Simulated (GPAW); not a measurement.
**Ta2CS2 MXene monolayer: work function by functional and basis**

Wanted: work functions and dipole of Ta2CS2 MXene monolayer, with the cost of each level.

Method: GPAW, PAW setups; layer in a repeated cell with vacuum, relaxation of atoms and in-plane cell, in the first sound run; inputs show where later runs differ, in GPAW 26.7.0.

### Step 1. Set-up

The cell holds 5 atoms: 2 S, 2 Ta and 1 C. Cell: a = 3.226 Å, b = 3.226 Å, c = 24.116 Å, α = 90.0°, β = 90.0°, γ = 120.0°. Vacuum lies along c.

### Step 2. Relaxation

Forces are removed first; all later runs use this geometry.

File run.py:

```python
import json
import numpy as np
from ase import Atoms
from ase.filters import FrechetCellFilter
from ase.optimize import BFGS
from gpaw import GPAW, PW

slab = Atoms(
    ['S', 'Ta', 'C', 'Ta', 'S'],
    positions=[
        [-0.00000, 1.86258, 9.00000],
        [1.61304, 0.93129, 10.78527],
        [0.00000, 0.00000, 12.05820],
        [-0.00000, 1.86258, 13.33112],
        [1.61304, 0.93129, 15.11640]],
    cell=[[3.22608, 0.0, 0.0], [-1.61304, 2.79387, 0.0], [0.0, 0.0, 24.1164]],
    pbc=[True, True, True])

slab.calc = GPAW(mode=PW(600), xc='PBE', kpts={'size': (12, 12, 1), 'gamma': True},
                 occupations={'name': 'fermi-dirac', 'width': 0.05}, nbands='160%',
                 convergence={'density': 1e-05}, maxiter=200,
                 symmetry={'tolerance': 1e-3}, txt='slab.txt')
result = {}
# The in-plane cell is free; stress needs a cell that repeats along all three vectors
path = []
opt = BFGS(FrechetCellFilter(slab, mask=[1, 1, 0, 0, 0, 1]), maxstep=0.2)
opt.attach(lambda: path.append((slab.get_potential_energy(), slab.positions.tolist(), slab.get_forces().tolist())))
result['relaxed'] = bool(opt.run(fmax=0.02, steps=45))
result['path'] = path
result['cell'] = slab.cell.tolist()
print('in-plane lattice', slab.cell.cellpar().round(4)[[0, 1, 5]])
energy = slab.get_potential_energy()
fermi = slab.calc.get_fermi_level()
v = slab.calc.get_electrostatic_potential().mean((0, 1)) - fermi
n = slab.calc.get_pseudo_density().mean((0, 1))
L = slab.cell[2, 2]
z = np.arange(len(v)) * L / len(v)
low, high = slab.positions[:, 2].min(), slab.positions[:, 2].max()
below, above = np.interp([low - 6.8, high + 6.8], z, v)
slopes = [np.interp(x, z, np.gradient(v, z)) for x in (low - 6.8, high + 6.8)]
eps = np.array([[slab.calc.get_eigenvalues(k, s) for k in range(len(slab.calc.get_ibz_k_points()))]
                for s in range(slab.calc.get_number_of_spins())]) - fermi
top, bottom = eps[eps < 0].max(), eps[eps > 0].min()
dipole = slab.get_dipole_moment()[2]
print(f'energy {energy:.4f} eV, Fermi level {fermi:.4f} eV, dipole {dipole:.5f} e A')
print(f'potential 6.8 A off the faces, from the Fermi level: lower {below:.4f} eV, upper {above:.4f} eV')
print(f'slope of the potential there: lower {slopes[0]:.5f}, upper {slopes[1]:.5f} eV/A')
print(f'nearest levels on the mesh: {top:.4f} and {bottom:.4f} eV')
print('magnetic moment', round(slab.get_magnetic_moment(), 3))
result.update(energy=energy, fermi=fermi, dipole=dipole, below=below, above=above, slopes=slopes, edges=[top, bottom],
              z=z.tolist(), v=v.tolist(), n=n.tolist(), positions=slab.positions.tolist(),
              forces=slab.get_forces(apply_constraint=False).tolist(), moments=slab.get_magnetic_moments().tolist())
json.dump(result, open('result.json', 'w'))
```

Started as:

```
$ OMP_NUM_THREADS=1 OPENBLAS_NUM_THREADS=1 python run.py
```

Log:

```text
Step          Energy          fmax
BFGS:    0      -41.426828        1.796062
BFGS:    1      -41.511925        1.498123
BFGS:    2      -41.719034        1.392886
BFGS:    3      -41.763963        0.919194
BFGS:    4      -41.827154        0.528895
BFGS:    5      -41.836462        0.446386
BFGS:    6      -41.866967        0.073509
BFGS:    7      -41.867356        0.012611
in-plane lattice [  3.2885   3.2885 120.    ]
energy -41.8593 eV, Fermi level -0.1513 eV, dipole -0.00010 e A
potential 6.8 A off the faces, from the Fermi level: lower 5.3838 eV, upper 5.3840 eV
slope of the potential there: lower -0.00003, upper -0.00008 eV/A
nearest levels on the mesh: -0.0010 and 0.0016 eV
magnetic moment 0.0
```

The job ended after 12 min (1 thread of Arm Neoverse V2, shared host; peak memory 0.48 GiB).

This step gave:

```yaml
dipole_along_the_normal: -1.00e-4 e·Å
levels_nearest_the_fermi_level_on_the_mesh: -0.001017, 0.001627 eV from the Fermi level
```

The electrostatic potential energy of an electron (without an applied field's), less the Fermi level, planar mean oscillates, so the rows of the table below give means over windows of 1.72 Å about each position, cut where the curve ends. Its maxima inside the range that stand out by 2 % of the span (Å: eV): 9.9: -5.65, 11.6: -9.30, 12.5: -9.30, 14.2: -5.65. Its minima: 9.2: -17.3, 10.9: -22.0, 12.1: -12.3, 13.3: -22.0, 14.9: -17.3.

Electrostatic potential energy of an electron (without an applied field's), less the Fermi level, planar mean against z; means over each step:

```tsv
z (Å)	electrostatic potential energy of an electron (without an applied field's), less the Fermi level, planar mean (eV)
0.86	5.38
2.58	5.38
4.30	5.38
6.02	5.38
7.74	4.26
9.46	-9.55
11.18	-15.1
12.90	-15.1
14.62	-9.77
16.34	4.13
18.06	5.38
19.78	5.38
21.50	5.38
23.22	5.38
```

Table of pseudo valence density, planar mean by z:

```tsv
z (Å)	pseudo valence density, planar mean (e/Å³)
6	9.1e-5
7	0.00213
8	0.0535
9	0.389
10	0.436
11	1.18
12	0.557
13	1.03
14	0.453
15	0.376
16	0.0753
17	0.00310
18	1.3e-4
19	6.0e-6
```

The relaxation lowered the energy of the cell by 0.441 eV (energies extrapolated to zero smearing; the optimiser's log prints free energies). The largest force left on a free atom is 0.013 eV/Å.

### Step 3. Plane waves, PBE

The work function is the vacuum plateau of the electrostatic potential less the Fermi level; a dipole layer lets the two faces have plateaus of their own.

This step: GPAW, PAW setups; slab in vacuum (GPAW 26.7.0).

The cell differs from the one that the last finished run ended in (c 24.116 → 23.625 Å).

Changes to run.py since step 2:

```diff
@@ -3,4 +3,2 @@
 from ase import Atoms
-from ase.filters import FrechetCellFilter
-from ase.optimize import BFGS
 from gpaw import GPAW, PW
@@ -10,23 +8,16 @@
     positions=[
-        [-0.00000, 1.86258, 9.00000],
-        [1.61304, 0.93129, 10.78527],
-        [0.00000, 0.00000, 12.05820],
-        [-0.00000, 1.86258, 13.33112],
-        [1.61304, 0.93129, 15.11640]],
-    cell=[[3.22608, 0.0, 0.0], [-1.61304, 2.79387, 0.0], [0.0, 0.0, 24.1164]],
-    pbc=[True, True, True])
+        [-0.00000, 1.89863, 9.00000],
+        [1.64426, 0.94931, 10.62508],
+        [0.00000, 0.00000, 11.81252],
+        [-0.00000, 1.89863, 12.99995],
+        [1.64426, 0.94931, 14.62504]],
+    cell=[[3.28852, -0.0, 0.0], [-1.64426, 2.84794, 0.0], [0.0, 0.0, 23.625]],
+    pbc=[True, True, False])
 
-slab.calc = GPAW(mode=PW(600), xc='PBE', kpts={'size': (12, 12, 1), 'gamma': True},
+slab.calc = GPAW(mode=PW(500), xc='PBE', kpts={'size': (12, 12, 1), 'gamma': True},
                  occupations={'name': 'fermi-dirac', 'width': 0.05}, nbands='160%',
                  convergence={'density': 1e-05}, maxiter=200,
+                 poissonsolver={'dipolelayer': 'xy'},
                  symmetry={'tolerance': 1e-3}, txt='slab.txt')
 result = {}
-# The in-plane cell is free; stress needs a cell that repeats along all three vectors
-path = []
-opt = BFGS(FrechetCellFilter(slab, mask=[1, 1, 0, 0, 0, 1]), maxstep=0.2)
-opt.attach(lambda: path.append((slab.get_potential_energy(), slab.positions.tolist(), slab.get_forces().tolist())))
-result['relaxed'] = bool(opt.run(fmax=0.02, steps=45))
-result['path'] = path
-result['cell'] = slab.cell.tolist()
-print('in-plane lattice', slab.cell.cellpar().round(4)[[0, 1, 5]])
 energy = slab.get_potential_energy()
```

Log:

```text
energy -41.8445 eV, Fermi level -0.0430 eV, dipole 0.00053 e A
potential 6.8 A off the faces, from the Fermi level: lower 5.3901 eV, upper 5.3794 eV
slope of the potential there: lower 0.00001, upper -0.00001 eV/A
nearest levels on the mesh: -0.0010 and 0.0016 eV
magnetic moment 0.0
```

It took 1.7 min on 1 thread; peak memory 0.28 GiB.

Numbers from this step:

```yaml
dipole_along_the_normal: 5.33e-4 e·Å
levels_nearest_the_fermi_level_on_the_mesh: -0.001004, 0.001588 eV from the Fermi level
upper_work_function: 5.379 eV
lower_work_function: 5.390 eV
```

The electrostatic potential energy of an electron (without an applied field's), less the Fermi level, planar mean oscillates, so the rows of the table below give means over windows of 1.7 Å about each position, cut where the curve ends. Its maxima inside the range that stand out by 2 % of the span (Å: eV): 9.7: -5.67, 11.4: -9.23, 12.2: -9.23, 13.9: -5.68. Its minima: 9.0: -17.4, 10.6: -21.9, 11.8: -12.3, 13.0: -21.9, 14.6: -17.4.

Electrostatic potential energy of an electron (without an applied field's), less the Fermi level, planar mean against z; means over each step:

```tsv
z (Å)	electrostatic potential energy of an electron (without an applied field's), less the Fermi level, planar mean (eV)
0.85	5.39
2.55	5.39
4.25	5.39
5.95	5.38
7.65	3.62
9.35	-10.4
11.05	-15.1
12.75	-15.0
14.45	-9.38
16.15	4.35
17.85	5.37
19.55	5.38
21.25	5.38
22.95	5.38
```

Pseudo valence density, planar mean against z:

z (Å), pseudo valence density, planar mean (e/Å³) and a bar:
```
      5.5       0.00 
      6.0       0.00 
      6.5       0.00 
      7.0       0.00 
      7.5       0.02 #
      8.0       0.11 ###
      8.5       0.34 ########
      9.0       0.39 #########
      9.5       0.46 ###########
     10.0       0.50 ############
     10.5       1.15 ############################
     11.0       0.85 #####################
     11.5       0.56 ##############
     12.0       0.56 ##############
     12.5       0.70 #################
     13.0       1.23 ##############################
     13.5       0.63 ###############
     14.0       0.45 ###########
     14.5       0.42 ##########
     15.0       0.37 #########
     15.5       0.16 ####
     16.0       0.04 #
     16.5       0.01 
     17.0       0.00 
     17.5       0.00 
     18.0       0.00
```

The potential is flat to 7.7e-6 eV/Å where it is read, so the vacuum is wide enough.

### Step 4. Self-consistent run: xc = "LDA"

The same geometry under LDA, to see how far the functional moves the levels against the vacuum.

Changes to run.py since step 3:

```diff
@@ -16,3 +16,3 @@
 
-slab.calc = GPAW(mode=PW(500), xc='PBE', kpts={'size': (12, 12, 1), 'gamma': True},
+slab.calc = GPAW(mode=PW(500), xc='LDA', kpts={'size': (12, 12, 1), 'gamma': True},
                  occupations={'name': 'fermi-dirac', 'width': 0.05}, nbands='160%',
```

Log:

```text
energy -46.2408 eV, Fermi level -0.3072 eV, dipole 0.00053 e A
potential 6.8 A off the faces, from the Fermi level: lower 5.6347 eV, upper 5.6241 eV
slope of the potential there: lower 0.00001, upper -0.00001 eV/A
nearest levels on the mesh: -0.0068 and 0.0191 eV
magnetic moment 0.0
```

Elapsed: 100 s, on 1 thread; peak memory 0.28 GiB.

This step gave:

- dipole along the normal: 5.34e-4 e·Å
- levels nearest the Fermi level on the mesh: -0.006806, 0.01912 eV from the Fermi level
- upper work function: 5.624 eV
- lower work function: 5.635 eV

The electrostatic potential energy of an electron (without an applied field's), less the Fermi level, planar mean oscillates, so the rows of the table below give means over windows of 1.7 Å about each position, cut where the curve ends. Its maxima inside the range that stand out by 2 % of the span (Å: eV): 9.7: -5.36, 11.4: -8.87, 12.2: -8.87, 13.9: -5.36. Its minima: 9.0: -17.1, 10.6: -21.5, 11.8: -12.0, 13.0: -21.5, 14.6: -17.1.

Electrostatic potential energy of an electron (without an applied field's), less the Fermi level, planar mean against z; means over each step:

```tsv
z (Å)	electrostatic potential energy of an electron (without an applied field's), less the Fermi level, planar mean (eV)
0.85	5.63
2.55	5.63
4.25	5.63
5.95	5.63
7.65	3.84
9.35	-10.1
11.05	-14.7
12.75	-14.7
14.45	-9.12
16.15	4.58
17.85	5.62
19.55	5.62
21.25	5.62
22.95	5.62
```

Pseudo valence density, planar mean against z:

```tsv
z (Å)	pseudo valence density, planar mean (e/Å³)
5	8.5e-6
6	1.9e-4
7	0.00468
8	0.112
9	0.389
10	0.506
11	0.855
12	0.557
13	1.23
14	0.445
15	0.373
16	0.0363
17	0.00139
18	5.9e-5
```

Force by atom:

```tsv
atom	x (eV/Å)	y (eV/Å)	z (eV/Å)	size
S1	0.000	0.000	0.634	0.634
Ta2	0.000	0.000	0.241	0.241
C3	0.000	0.000	0.000	0.000
Ta4	0.000	0.000	-0.241	0.241
S5	0.000	0.000	-0.634	0.634
```

The upper face's work function is 5.624 eV, against 5.379 eV in the first plane-wave PBE run at this geometry.

### Step 5. Self-consistent run: xc = "RPBE"

The same geometry under RPBE, to see how far the functional moves the levels against the vacuum.

Changes to run.py since step 4:

```diff
@@ -16,3 +16,3 @@
 
-slab.calc = GPAW(mode=PW(500), xc='LDA', kpts={'size': (12, 12, 1), 'gamma': True},
+slab.calc = GPAW(mode=PW(500), xc='RPBE', kpts={'size': (12, 12, 1), 'gamma': True},
                  occupations={'name': 'fermi-dirac', 'width': 0.05}, nbands='160%',
```

Log:

```text
energy -39.7475 eV, Fermi level 0.0523 eV, dipole 0.00053 e A
potential 6.8 A off the faces, from the Fermi level: lower 5.2962 eV, upper 5.2856 eV
slope of the potential there: lower 0.00001, upper -0.00001 eV/A
nearest levels on the mesh: -0.0042 and 0.0018 eV
magnetic moment 0.0
```

The job ended after 1.7 min (1 thread; peak memory 0.28 GiB).

This step gave:

```
dipole along the normal                    : 5.33e-4 e·Å
levels nearest the Fermi level on the mesh : -0.004187, 0.001757 eV from the Fermi level
upper work function                        : 5.286 eV
lower work function                        : 5.296 eV
```

The upper face's work function is 5.286 eV, against 5.379 eV in the first plane-wave PBE run at this geometry.

### Step 6. OptPBE vdW: xc = "optPBE-vdW"

The same geometry under optPBE-vdW, to see how far the functional moves the levels against the vacuum (the van der Waals functionals take revPBE setups).

Changes to run.py since step 5:

```diff
@@ -16,3 +16,3 @@
 
-slab.calc = GPAW(mode=PW(500), xc='RPBE', kpts={'size': (12, 12, 1), 'gamma': True},
+slab.calc = GPAW(mode=PW(500), xc='optPBE-vdW', kpts={'size': (12, 12, 1), 'gamma': True},
                  occupations={'name': 'fermi-dirac', 'width': 0.05}, nbands='160%',
```

Log:

```text
energy -88.1767 eV, Fermi level -0.2085 eV, dipole 0.00053 e A
potential 6.8 A off the faces, from the Fermi level: lower 5.6268 eV, upper 5.6161 eV
slope of the potential there: lower 0.00001, upper -0.00001 eV/A
nearest levels on the mesh: -0.0052 and 0.0065 eV
magnetic moment 0.0
```

Wall time 2 min (1 thread); peak memory 0.48 GiB.

This step gave:

```
levels nearest the Fermi level on the mesh : -0.005216, 0.006526 eV from the Fermi level
upper work function                        : 5.616 eV
lower work function                        : 5.627 eV
```

The electrostatic potential energy of an electron (without an applied field's), less the Fermi level, planar mean oscillates, so the rows of the table below give means over windows of 1.7 Å about each position, cut where the curve ends. Its maxima inside the range that stand out by 2 % of the span (Å: eV): 9.7: -5.67, 11.4: -9.22, 12.2: -9.22, 13.9: -5.67. Its minima: 9.0: -17.3, 10.6: -21.9, 11.8: -12.3, 13.0: -21.9, 14.6: -17.3.

Electrostatic potential energy of an electron (without an applied field's), less the Fermi level, planar mean against z; means over each step:

```tsv
z (Å)	electrostatic potential energy of an electron (without an applied field's), less the Fermi level, planar mean (eV)
0.85	5.63
2.55	5.63
4.25	5.63
5.95	5.62
7.65	3.78
9.35	-10.4
11.05	-15.1
12.75	-15.0
14.45	-9.34
16.15	4.53
17.85	5.61
19.55	5.62
21.25	5.62
22.95	5.62
```

The upper face's work function is 5.616 eV, against 5.379 eV in the first plane-wave PBE run at this geometry.

### Step 7. Self-consistent run: xc = "revPBE"

The same geometry under revPBE, to see how far the functional moves the levels against the vacuum.

Changes to run.py since step 6:

```diff
@@ -16,3 +16,3 @@
 
-slab.calc = GPAW(mode=PW(500), xc='optPBE-vdW', kpts={'size': (12, 12, 1), 'gamma': True},
+slab.calc = GPAW(mode=PW(500), xc='revPBE', kpts={'size': (12, 12, 1), 'gamma': True},
                  occupations={'name': 'fermi-dirac', 'width': 0.05}, nbands='160%',
```

Log:

```text
energy -40.0789 eV, Fermi level 0.0448 eV, dipole 0.00053 e A
potential 6.8 A off the faces, from the Fermi level: lower 5.2937 eV, upper 5.2831 eV
slope of the potential there: lower 0.00001, upper -0.00001 eV/A
nearest levels on the mesh: -0.0025 and 0.0008 eV
magnetic moment 0.0
```

Run time: 99 s. Hardware: 1 thread; peak memory 0.28 GiB.

This step gave:

```yaml
levels_nearest_the_fermi_level_on_the_mesh: -0.002545, 7.84e-4 eV from the Fermi level
upper_work_function: 5.283 eV
lower_work_function: 5.294 eV
```

The upper face's work function is 5.283 eV, against 5.379 eV in the first plane-wave PBE run at this geometry.

### Step 8. Self-consistent run: xc = "vdW-DF2"

The same geometry under vdW-DF2, to see how far the functional moves the levels against the vacuum (the van der Waals functionals take revPBE setups).

Changes to run.py since step 7:

```diff
@@ -16,3 +16,3 @@
 
-slab.calc = GPAW(mode=PW(500), xc='revPBE', kpts={'size': (12, 12, 1), 'gamma': True},
+slab.calc = GPAW(mode=PW(500), xc='vdW-DF2', kpts={'size': (12, 12, 1), 'gamma': True},
                  occupations={'name': 'fermi-dirac', 'width': 0.05}, nbands='160%',
```

Log:

```text
energy -396.4869 eV, Fermi level -0.2754 eV, dipole 0.00053 e A
potential 6.8 A off the faces, from the Fermi level: lower 5.7813 eV, upper 5.7706 eV
slope of the potential there: lower 0.00000, upper -0.00000 eV/A
nearest levels on the mesh: -0.0209 and 0.0166 eV
magnetic moment 0.0
```

The job ended after 1.9 min (1 thread; peak memory 0.49 GiB).

This step gave:

| Property | Result |
| --- | --- |
| levels nearest the Fermi level on the mesh | -0.02093, 0.01661 eV from the Fermi level |
| upper work function | 5.771 eV |
| lower work function | 5.781 eV |

The upper face's work function is 5.771 eV, against 5.379 eV in the first plane-wave PBE run at this geometry.

[end of part 1 of 2]

[Logs are printed without paths, hosts, clocks, repeated set-up lines and the standing remarks that a program may print on its own settings, such as how far it seeks lower states.]

[Hosts, paths, dates, database ids (printed as entryN), source tags and the programs' standing remarks are cut or masked in the printed files.]
